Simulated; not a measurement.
The electronic bands computed for armchair GaN nanoribbon (N = 6, H edges).

Computed with an electronic-structure code: DFT PBE, plane waves, PAW; relaxation at a fixed period. Run with stretch 1.06, cutoff 420 eV, 1×1×11 k-mesh, Fermi-Dirac occupations, smearing width 0.05 eV, PAW set soft 2. Values taken over the cell's volume include its vacuum. The program's warnings: stress SCF threshold loose.

The electronic bands at the labelled points (eV, zero at the Fermi level; v1 is the highest filled band, c1 the lowest empty one):

```csv
point,v4,v3,v2,v1,c1,c2,c3,c4
Γ,-1.78,-1.49,-1.26,-1.25,1.18,2.49,3.12,3.23
halfway,-1.86,-1.80,-1.53,-1.33,1.77,2.58,3.24,3.32
Z,-2.11,-2.11,-1.55,-1.55,2.84,2.84,3.16,3.16
```

Q: What does this show?

The 112 valence electrons fill 56 bands exactly, which allows a gap. The path shows a direct gap of 2.42 eV (valence top at Γ, conduction bottom at Γ).

Measured cost: 2 min on 4 threads of Arm Neoverse V1, shared host (relaxation of atoms and bands, PBE, Ga3H2N3, 16 atoms, k-mesh 1×1×11, cutoff 420 eV).

[Logs are printed without paths, hosts, clocks, repeated set-up lines and the standing remarks that a program may print on its own settings, such as how far it seeks lower states.]

[Hosts, paths, dates, database ids (printed as entryN), source tags and the programs' standing remarks are cut or masked in the printed files.]
